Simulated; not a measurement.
Computed results, one entry a study.

## The H-GaN-H chair bilayer (AA) under a gate

The cell holds 8 atoms: 4 H, 2 N and 2 Ga. Cell: a = 3.206 Å, b = 3.206 Å, c = 46.805 Å, α = 90.0°, β = 90.0°, γ = 120.0°. Regions: layer 1: H-GaN-H chair, 4 atoms (2 H, 1 N and 1 Ga); layer 2: H-GaN-H chair, 4 atoms (2 H, 1 N and 1 Ga). Vacuum lies along c.

```xyz
8
Lattice="3.2057 0.0000 0.0000 -1.6028 2.7762 0.0000 0.0000 0.0000 46.8046" Properties=species:S:1:pos:R:3
H     1.6028    0.9254   19.3500
N     1.6028    0.9254   20.3745
Ga    0.0000    1.8508   21.0930
H     0.0000    1.8508   22.6425
H     1.6028    0.9254   24.1649
N     1.6028    0.9254   25.1886
Ga    0.0000    1.8508   25.9068
H     0.0000    1.8508   27.4546
```

* method: plane-wave DFT, PBE-D3(BJ), built-in PAW (and 1 further level or step)
* program: unnamed code
* settings of one run: cutoff 420 eV, 54×54×1 k-mesh, Fermi-Dirac occupations, smearing width 0.02585 eV, 2 layers, stack H-GaN-H chair bilayer (AA), gates one, above, added electrons 0, PAW set soft 2, distance from the layer to a gate 4.5 Å
* cost: 11 runs, 26 min in all on 4 threads of Arm Neoverse V2, shared host (the runs of this entry)
* notes: The program’s warnings: xc potential rough in thin density. Spin-orbit coupling is left out.
* gap with uncharged gates: 0.0356 eV
* gate voltage at 11×10¹³ holes per cm²: -9.00 V
* gate voltage at 6×10¹³ electrons per cm²: +6.74 V
* total capacitance near 9×10¹³ holes per cm²: 2.06 µF/cm²

Putting 11×10¹³ holes per cm² on the layer takes -9.00 V on the gate; how far the Fermi level moves against the bands is taken for single layers without spin and with an even electron count alone. Plates 4.5 Å apart would give 1.97 µF/cm² in vacuum; the computed total runs from 1.4 to 2.06 µF/cm². A value over that of the plates means that the screening charge has its centre outside the outer atoms; a low density of states works the other way.

[Logs are printed without paths, hosts, clocks, repeated set-up lines and the standing remarks that a program may print on its own settings, such as how far it seeks lower states.]

[Hosts, paths, dates, database ids (printed as entryN), source tags and the programs' standing remarks are cut or masked in the printed files.]

[Maps of the electrostatic potential energy from the program leave out the sawtooth potential of an applied field or a dipole correction, so their vacuum need not be flat; planar profiles and work functions include it.]
